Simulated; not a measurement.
# Calculated records

```
TiGe2As4 monolayer in a perpendicular field
1.0
     3.73489    0.00000    0.00000
    -1.86745    3.23451    0.00000
     0.00000    0.00000   28.05022
As Ge Ti
4 2 1
Direct
  0.00000 0.00000 0.32085
  0.33333 0.66667 0.44867
  0.33333 0.66667 0.55133
  0.00000 0.00000 0.67915
  0.33333 0.66667 0.36207
  0.33333 0.66667 0.63793
  0.00000 0.00000 0.50000
# method: plane-wave DFT, PBE-D3(BJ), built-in PAW (and 1 further level or step)
# program: unnamed code
# settings of one run: cutoff 420 eV, 12×12×1 k-mesh, smearing width 0.02585 eV, 1 layers, stack TiGe2As4 monolayer
# cost: 4 runs, 2.2 min in all on 4 threads of Intel Xeon Platinum 8488C (Sapphire Rapids), shared host (the runs of this entry)
# notes: The program’s warnings: xc potential rough in thin density. The main runs have no spin polarisation; a magnetic state could lie lower and would change these results. Spin-orbit coupling is left out. The outer anions sit over the metal atoms, one of several polytypes of such layers and not the lowest for every compound.
# gap without field: none
# work function, upper face: 5.05 eV
# equivalent conductor thickness, atoms held: 12.3 Å
```

[Logs are printed without paths, hosts, clocks, repeated set-up lines and the standing remarks that a program may print on its own settings, such as how far it seeks lower states.]

[Hosts, paths, dates, database ids (printed as entryN), source tags and the programs' standing remarks are cut or masked in the printed files.]

[Maps of the electrostatic potential energy from the program leave out the sawtooth potential of an applied field or a dipole correction, so their vacuum need not be flat; planar profiles and work functions include it.]
